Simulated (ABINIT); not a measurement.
Records of electronic-structure calculations.

ScInS3 (Pm-3m): zone-centre phonons. It takes space group Pm-3m (No. 221, cubic). The conventional cell has a = 4.887 Å, b = 4.887 Å, c = 4.887 Å, α = 90.00°, β = 90.00°, γ = 90.00°. Nearest to Sc lie 12 S at 3.46 Å. Nearest to In lie 6 S at 2.44 Å. Nearest to S lie 2 In at 2.44 Å and 4 Sc at 3.46 Å. Farther neighbours and most contacts between anions are not listed. The calculation used DFT PBEsol, scalar-relativistic, plane waves, PseudoDojo norm-conserving pseudopotentials in ABINIT 10.8.3, with cutoff 35 Ha, 6×6×6 k-mesh, nonlocal form spherical harmonics, fermi-dirac occupations, smearing width 0.01 Ha, q point (0, 0, 0), tolvrs 1.00e-10 in one of its runs. The space group after relaxation is Pm-3m. The volume per atom is 23.3 Å³, the highest optical zone-centre mode (no LO-TO term) is 414.5 cm⁻¹ and the lowest optical zone-centre mode is -216.0 cm⁻¹. For “imaginary optical modes at the zone centre (no q mesh in this session)” the answer is yes. At the PBEsol level the optical modes of ScInS3 (Pm-3m) at the zone centre run from 216i to 414 cm⁻¹, so the structure is a saddle point, with 6 modes beyond 10i cm⁻¹ there. These are harmonic frequencies: anharmonic shifts and widths and the lattice's thermal expansion are left out. The structure was built from a prototype and need not be the compound's stable phase. In a metal the frequencies hang on the k mesh and the smearing, most of all near Kohn anomalies.

```xyz
5
Lattice="4.8873 0.0000 0.0000 0.0000 4.8873 0.0000 0.0000 0.0000 4.8873" Properties=species:S:1:pos:R:3 pbc="T T T"
Sc    0.0000    0.0000    0.0000
In    2.4437    2.4437    2.4437
S     2.4437    2.4437    0.0000
S     2.4437    0.0000    2.4437
S     0.0000    2.4437    2.4437
```

Measured cost of this study's runs, whether or not they are used above (ABINIT, PBEsol, ScInS3, 5 atoms), on shared hosts:

| run | k-mesh | cutoff | hardware | runs | wall time |
| --- | --- | --- | --- | --- | --- |
| single point | 4×4×4 | 35 Ha | 4 MPI ranks of Arm Neoverse V1 | 1 | 62 s |
| relax cell and atoms | 4×4×4 | 35 Ha | 4 MPI ranks of Arm Neoverse V1 | 2 | 78 s to 6.2 min each |
| relax cell and atoms | 6×6×6 | 43 Ha | 4 MPI ranks of Arm Neoverse V1 | 1 | 6.9 min |
| single point | 6×6×6 | 35 Ha | 4 MPI ranks of Arm Neoverse V1 | 1 | 87 s |
| zone-centre linear response | 6×6×6 | 35 Ha | 4 MPI ranks of Arm Neoverse V1 | 1 | 10 min |
| zone-centre analysis | 6×6×6 | 35 Ha | 1 thread of Arm Neoverse V1 | 2 | 0.49 to 0.5 s each |

Each time is that of one step. Some steps read the files of earlier runs, which need not all be listed here.

[Host names and launcher messages were left out of these logs when they were recorded.]

[Logs are printed without paths, hosts, clocks, repeated set-up lines and the standing remarks that a program may print on its own settings, such as how far it seeks lower states.]

[Hosts, paths, dates, database ids (printed as entryN), source tags and the programs' standing remarks are cut or masked in the printed files.]
